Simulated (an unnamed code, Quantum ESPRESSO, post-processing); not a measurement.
# Ballistic transmission: 5 layers of LiF(001) between Al(100) leads, part 5 of 5

How well does the junction conduct in the ballistic limit? It is: 5 layers of LiF(001) between Al(100) leads.

Quantum ESPRESSO 7.5; plane-wave DFT, PBE, GBRV ultrasoft pseudopotentials; cross-check by the unnamed code with PAW datasets.

So far. Step 2 (Ground state): The run needed 55 iterations to bring the estimated error under 1e-07 Ry; the largest force on any atom, held or free, is 0.64 eV/Å.

### Step 6. The same in the unnamed code

A second code with its own PAW datasets, on the same atoms.

Level of this step: plane-wave DFT, PBE, unnamed-code PAW (unnamed code).

Contents of input.yaml:

```yaml
crystal:
  lattice:
    - [2.856711396, 0.0, 0.0]
    - [0.0, 2.856711396, 0.0]
    - [0.0, 0.0, 36.84]
  atoms:
    - { symbol: Al, position: [0.0, 0.0, 0.0] }
    - { symbol: Al, position: [0.5, 0.5, 0.0548317047] }
    - { symbol: Al, position: [0.0, 0.0, 0.1096634093] }
    - { symbol: Al, position: [0.5, 0.5, 0.164495114] }
    - { symbol: Al, position: [0.0, 0.0, 0.2193268187] }
    - { symbol: Al, position: [0.5, 0.5, 0.2741585233] }
    - { symbol: F, position: [0.5, 0.5, 0.3365906623] }
    - { symbol: Li, position: [0.0, 0.0, 0.3365906623] }
    - { symbol: F, position: [0.0, 0.0, 0.3908794788] }
    - { symbol: Li, position: [0.5, 0.5, 0.3908794788] }
    - { symbol: F, position: [0.5, 0.5, 0.4451682953] }
    - { symbol: Li, position: [0.0, 0.0, 0.4451682953] }
    - { symbol: F, position: [0.0, 0.0, 0.4994571118] }
    - { symbol: Li, position: [0.5, 0.5, 0.4994571118] }
    - { symbol: F, position: [0.5, 0.5, 0.5537459283] }
    - { symbol: Li, position: [0.0, 0.0, 0.5537459283] }
    - { symbol: Al, position: [0.5, 0.5, 0.6161780673] }
    - { symbol: Al, position: [0.0, 0.0, 0.671009772] }
    - { symbol: Al, position: [0.5, 0.5, 0.7258414767] }
    - { symbol: Al, position: [0.0, 0.0, 0.7806731813] }
    - { symbol: Al, position: [0.5, 0.5, 0.835504886] }
    - { symbol: Al, position: [0.0, 0.0, 0.8903365907] }
    - { symbol: Al, position: [0.5, 0.5, 0.9451682953] }
kpoints:
  mp_grid: { grid: [8, 8, 1] }
hamiltonian:
  xc: pbe
scf:
  occupations: { method: fermi_dirac, width: 0.1 }
  convergence: { dr2_threshold: 1.0e-08 }
output:
  transmission: { leads: [[0, 2]], e_range: [-0.4, 0.4], de: 0.4, kmesh: [12, 12] }
  write_potential: true
  write_density: true
  volumetric_format: npy
  elf: true
```

The run is started by

```sh
> dft run input.yaml --threads 2 --pin off --max-ram 4096MiB --backend cpu --events-out ev --progress --plain --runs-dir out
```

Numbers of over 12 decimals in the logs are rounded to 6 here.

The log of the run:

```text
Engine: dft, x86_64-unknown-linux-gnu
Pseudopotentials: kind: paw
Pseudopotential: Al, paw, valence charge 3, recommended cutoff 420 eV (normal), Al.paw
Pseudopotential: F, paw, valence charge 7, recommended cutoff 420 eV (normal), F.paw
Pseudopotential: Li, paw, valence charge 3, recommended cutoff 420 eV (normal), Li.paw
Functional definition: PBE
  parameter kappa = 0.804
  parameter beta = 0.066725
  exchange = pbe_x(kappa = kappa, mu = beta*pi^2/3)
  correlation = pbe_c(beta = beta)
Crystal: 23 atoms, lattice volume = 300.644 Å³
Basis set: ecut = 420 eV, 5903 PW (Γ)
Bands: 68, of which v1, the nominal top of the filled ones, is band 45 counted from 1 (44 counted from 0)
Symmetry: 16 space group operations
Space group: P4/mmm (ITA 123), of the structure as read, at distance tolerance 6.7e-5 Å
k-points: 15 of 64
Non-local potential: Al, projectors of the file, l = 0: 2, l = 1: 2, l = 2: 1
Non-local potential: F, projectors of the file, l = 0: 2, l = 1: 2, l = 2: 1
Non-local potential: Li, projectors of the file, l = 0: 3, l = 1: 2, l = 2: 1
PAW form: soft (Blöchl's): semilocal exchange-correlation on the pseudo side does not see the compensation charge
PAW one-centre angular grid: Al, 110 points (default); XC on 64 Gauss nodes
PAW one-centre angular grid: F, 110 points (default); XC on 64 Gauss nodes
PAW one-centre angular grid: Li, 110 points (default); XC on 64 Gauss nodes
Initial density: superposition of atomic densities (neutral atoms: chi_scale 0, normalization atom), corrected by the library's trained network
Initial wavefunctions: pseudopotential atomic-orbital guess
Functional: x = pbe(κ = 0.804, μ = 0.219515), c = pbe(β = 0.066725)
SCF iter   1: F=—  HF=-12066.812587 eV  |F-HF|=—  |Δ(HF+E_count)|=         —  Δρ=2.44e-3  dr2=4.75e-1  ethr=1.77e-3  ⟨swp⟩=7.7  Hψ=5096  notcnv=0  defer=49
preconditioner: auto → Kerker (q_TF=auto, 2.227 Å⁻¹)  [metal: Δε(μ)=0.033 eV  Ē_g=9.231 eV  σ=0.100 eV  W_gap=0.08  n_scr=46 (ndim 8)  ℏωp=17.8 eV  f_vac=0.000  D(μ)=5.01/eV (n_scr^D=20)]
SCF iter   2: F=—  HF=-12066.801679 eV  |F-HF|=—  |Δ(HF+E_count)|=   1.09e-2  Δρ=1.40e-3  dr2=1.49e-1  ethr=5.34e-4  ⟨swp⟩=1.1  Hψ=1187  notcnv=0  defer=55
SCF iter   3: F=—  HF=-12066.795184 eV  |F-HF|=—  |Δ(HF+E_count)|=   6.50e-3  Δρ=7.17e-4  dr2=7.05e-2  ethr=1.67e-4  ⟨swp⟩=1.0  Hψ=876  notcnv=0  defer=55
SCF iter   4: F=—  HF=-12066.793703 eV  |F-HF|=—  |Δ(HF+E_count)|=   1.48e-3  Δρ=6.25e-4  dr2=6.59e-2  ethr=7.92e-5  ⟨swp⟩=1.0  Hψ=876  notcnv=0  defer=55
SCF iter   5: F=—  HF=-12066.788058 eV  |F-HF|=—  |Δ(HF+E_count)|=   5.65e-3  Δρ=4.44e-4  dr2=5.22e-2  ethr=7.40e-5  ⟨swp⟩=1.0  Hψ=876  notcnv=0  defer=55
SCF iter   6: F=—  HF=-12066.783263 eV  |F-HF|=—  |Δ(HF+E_count)|=   4.79e-3  Δρ=4.03e-4  dr2=1.81e-2  ethr=5.87e-5  ⟨swp⟩=1.1  Hψ=1191  notcnv=0  defer=65
SCF iter   7: F=—  HF=-12066.779369 eV  |F-HF|=—  |Δ(HF+E_count)|=   3.89e-3  Δρ=5.85e-4  dr2=6.60e-3  ethr=2.03e-5  ⟨swp⟩=2.1  Hψ=1224  notcnv=0  defer=65
SCF iter   8: F=—  HF=-12066.778862 eV  |F-HF|=—  |Δ(HF+E_count)|=   5.08e-4  Δρ=1.78e-4  dr2=1.62e-3  ethr=7.41e-6  ⟨swp⟩=1.3  Hψ=1201  notcnv=0  defer=69
SCF iter   9: F=—  HF=-12066.778626 eV  |F-HF|=—  |Δ(HF+E_count)|=   2.36e-4  Δρ=1.43e-4  dr2=3.57e-4  ethr=1.82e-6  ⟨swp⟩=1.3  Hψ=931  notcnv=0  defer=69
SCF iter  10: F=—  HF=-12066.778558 eV  |F-HF|=—  |Δ(HF+E_count)|=   6.83e-5  Δρ=3.76e-5  dr2=2.14e-5  ethr=4.01e-7  ⟨swp⟩=2.3  Hψ=1249  notcnv=0  defer=69
SCF iter  11: F=—  HF=-12066.778554 eV  |F-HF|=—  |Δ(HF+E_count)|=   4.23e-6  Δρ=3.00e-5  dr2=4.26e-6  ethr=2.40e-8  ⟨swp⟩=2.1  Hψ=1129  notcnv=0  defer=69
SCF iter  12: F=—  HF=-12066.778426 eV  |F-HF|=—  |Δ(HF+E_count)|=   1.28e-4  Δρ=2.37e-5  dr2=1.52e-6  ethr=4.79e-9  ⟨swp⟩=2.0  Hψ=1251  notcnv=0  defer=69
SCF iter  13: F=—  HF=-12066.778426 eV  |F-HF|=—  |Δ(HF+E_count)|=   3.27e-7  Δρ=4.68e-6  dr2=1.33e-7  ethr=1.71e-9  ⟨swp⟩=2.0  Hψ=1230  notcnv=0  defer=69
SCF iter  14: F=—  HF=-12066.778426 eV  |F-HF|=—  |Δ(HF+E_count)|=   1.97e-8  Δρ=4.18e-6  dr2=4.96e-8  ethr=1.49e-10  ⟨swp⟩=2.0  Hψ=1220  notcnv=0  defer=69
SCF iter  15: F=-12066.778426 eV  HF=-12066.778426 eV  |F-HF|=2.13e-9  |Δ(HF+E_count)|=   1.28e-8  Δρ=6.65e-7  dr2=2.96e-9  ethr=1.12e-11  ⟨swp⟩=11.1  Hψ=4309  notcnv=0
SCF 1 converged in 15 iterations: F = -12066.778426 eV  dr2 = 2.96e-9
  greatest PAW one-centre occupation: 1.000 electrons in one spin orbital (limit 2), on the Li atom at site 13 (counted from 0), in its partial waves of l = 0
transmission: 129 of 1288 steps passed
transmission: 259 of 1288 steps passed
[...]
transmission: 1288 of 1288 steps passed
SCF converged after 15 iterations
Free energy (F): -12066.778426 eV
Harris-Foulkes:  -12066.778426 eV  (|F-HF|=2.13e-9)
Internal energy: -12066.604756 eV  (E = F + TS)
E sigma→0 (E₀):  -12066.691591 eV
Entropy (-TS):   -0.173670 eV (-7.551 meV/atom)
Fermi energy:    7.550692 eV
--- Per-component energies (eV) ---
  E_band       = -440.698067
  E_kinetic    = 1447.372408
  E_local      = -47130.366406  (includes V_loc(G=0)·N_el)
  E_nonlocal   = 336.559730
  E_hartree    = 23156.147650
  E_xc         = -974.503259
  E_vxc        = -963.900743  (∫ρ·V_xc dr)
  E_paw        = -7184.151783  (= ΣΔE_a)
  E_vpaw       = -442.672755  (= ΣTr[D̂ρ^β])
  E_aug_tail   = 0.010930  (compensation charges beyond the density's cutoff)
  E_ewald      = 18282.325974
  E_smearing   = -0.173670  (= −TS)
  E_closure    = 0.000000  (closes the sum)
  Σ components = -12066.778426   (vs F -12066.778426, Δ=0.00e0)
--- Band table (eV; the first three rows and the last of 15) ---
  k-point 0: bands = [... 41 lower, 9.6799, 10.9682, 10.9928, 12.2266, 12.4811, 12.8495, 13.0037, 13.2211, ... 19 higher]
  k-point 1: bands = [... 41 lower, 9.6953, 9.8232, 9.8555, 10.1882, 10.3478, 10.7451, 11.2051, 11.2323, ... 19 higher]
  k-point 2: bands = [... 41 lower, 6.7319, 7.0588, 7.4533, 7.9548, 8.1253, 8.5554, 9.2324, 9.4106, ... 19 higher]
  k-point 14: bands = [... 41 lower, 6.4127, 6.4398, 6.7353, 6.7929, 6.8714, 6.8714, 7.1058, 7.2131, ... 19 higher]
--- Transmission ---
  basis      : 69 plane waves across, 46 finite elements along
  points     : 28, standing for a mesh of 12 x 12
  energies   : 3 from -0.400000 to 0.400000 eV about the Fermi level, 0.400000 eV apart; the leads are filled to 0.000000 eV, and channels, transmission and decay are at 0.000000 eV
  crystal 0  : Al2, at the sites [0, 2], period 4.0400 Å, over 26.26 Å; its Hamiltonian steps by up to 24.1 meV
    offset         : up to 0.0000 Å between an atom of the period and one for which it stands
    channels       : 1.590278e0 a spin
    conductance    : none, the energies end too early or step too widely for 300 K: set another output.transmission.e_range or a lower de, or, where they end at an eighth of basis.ecutwfc, a higher one
  junction   : crystal 0 to crystal 0, -1.71 to 31.09 Å
    transmission   : 3.215106e-7 a spin
    conductance    : none, the energies end too early or step too widely for 300 K: set another output.transmission.e_range or a lower de, or, where they end at an eighth of basis.ecutwfc, a higher one
```

The job ended after 24 s (2 threads of Intel Xeon Platinum 8375C at 2.90GHz (Ice Lake), shared host; peak memory 0.74 GiB).

Numbers from this step:

```
free energy                                  : -12066.7784 eV
energy at zero smearing                      : -12066.6916 eV
smearing term TS                             : 0.1737 eV
Fermi energy                                 : 7.551 eV
symmetry operations                          : 16
transmission at the Fermi level, one spin    : 3.22e-7
lead channels at the Fermi level, one spin   : 1.590
step of the lead's Hamiltonian over a period : 24.1 meV
```

Per spin; mean over the k mesh across the current. The transmission, zone mean by energy, zero at the Fermi level:

```
energy (eV)  transmission, zone mean
     -0.400                   3.5e-7
      0.000                   3.2e-7
      0.400                   3.7e-7
```

Per spin; mean over the k mesh across the current. The open channels, zone mean by energy, zero at the Fermi level:

```
energy (eV)  open channels, zone mean
     -0.400                      1.53
      0.000                      1.59
      0.400                      1.60
```

ELF in the ca plane at fractional y = 0.500, with atoms of Al and F and Li within 0.2 Å of it. It is the smooth field of the valence electrons, not physical close to the nuclei.

Ten even steps from '0' (0.14 × 1e-1) to '9' (9.79 × 1e-1), each cell a mean:
```
00000001210000000011102677665565556666665555
00000146752000001466512565565544456544665444
02630377775026303777742321145433355201354323
06980486676059814866752212024322343010143222
04860477786048603777752211034322344100254223
00100267774001002677621443355443456422554334
00000024431000000244212677665555556666665555
00000000000000000000003677655666556666656666
```
Columns run along c (16.0 Å, from fractional 0.37 to 0.80 of the cell), rows up along a (2.9 Å). Atoms in or near the plane, at fractional coordinates: Li at (0.39, 0.50), F at (0.45, 0.50), Li at (0.50, 0.50), F at (0.55, 0.50), Al at (0.62, 0.50), Al at (0.73, 0.50).

Valence density in the ca plane at fractional y = 0.500, with atoms of Al and F and Li within 0.2 Å of it. It is the smooth field of the valence electrons, not physical close to the nuclei.

Ten steps, logarithmic in the rise over the least value, from '0' (0 e/Å³) to '9' (11 e/Å³), each cell a mean:
```
00000001100000000011100112211111111222111111
00000024431000000244311111221111112211211111
03641257863136512478631111111111111111111111
16872269974168722699842100011111111100111111
15761268973157622589731100011111111100111111
01320135642013201356421111121111112111211111
00000012210000000122111122221111112222211111
00000000000000000000000112211122111121111111
```
Columns run along c (16.0 Å, from fractional 0.37 to 0.80 of the cell), rows up along a (2.9 Å). Atoms in or near the plane, at fractional coordinates: Li at (0.39, 0.50), F at (0.45, 0.50), Li at (0.50, 0.50), F at (0.55, 0.50), Al at (0.62, 0.50), Al at (0.73, 0.50).

### Step 7. All levels side by side

All levels:

```
                   step  T at the Fermi level (per spin)  conductance (G0)  r.m.s. T(E) from the first  CPU time of the step (s)  peak memory (GiB)
                unnamed                          3.22e-7                 -                           0                     46.61              0.738
                 pwcond                          3.73e-7           3.73e-7                     3.24e-8                         -                  -
pwcond, changed setting                          3.73e-7           3.73e-7                     3.24e-8                         -                  -
```

Per spin; mean over the k mesh across the current. The transmission, zone mean by energy, zero at the Fermi level:

```
energy (eV)  unnamed  pwcond  pwcond, changed setting
     -0.400  3.5e-7  3.5e-7                   3.5e-7
      0.000  3.2e-7  3.7e-7                   3.7e-7
      0.400  3.7e-7  3.5e-7                   3.5e-7
```

### Step 8. Summary of results

- conductance by pwcond, in doubt: 3.7e-7 G₀
- conductance by the unnamed code: 3.2e-7 G₀

pwcond (PBE, GBRV ultrasoft) gives 3.7e-7 G₀ and the unnamed code (PAW) 3.2e-7 G₀ a cell at the Fermi level; the pwcond value is in doubt, since it shows channel counts that differ from the second code's on over 12 % of the mesh's weight. No independent third code was run. The geometry is as built, not relaxed, and the leads are short.

[Logs are printed without paths, hosts, clocks, repeated set-up lines and the standing remarks that a program may print on its own settings, such as how far it seeks lower states.]

[Hosts, paths, dates, database ids (printed as entryN), source tags and the programs' standing remarks are cut or masked in the printed files.]

[Maps of the electrostatic potential energy from the unnamed code leave out the sawtooth potential of an applied field or a dipole correction, so their vacuum need not be flat; planar profiles and work functions include it.]
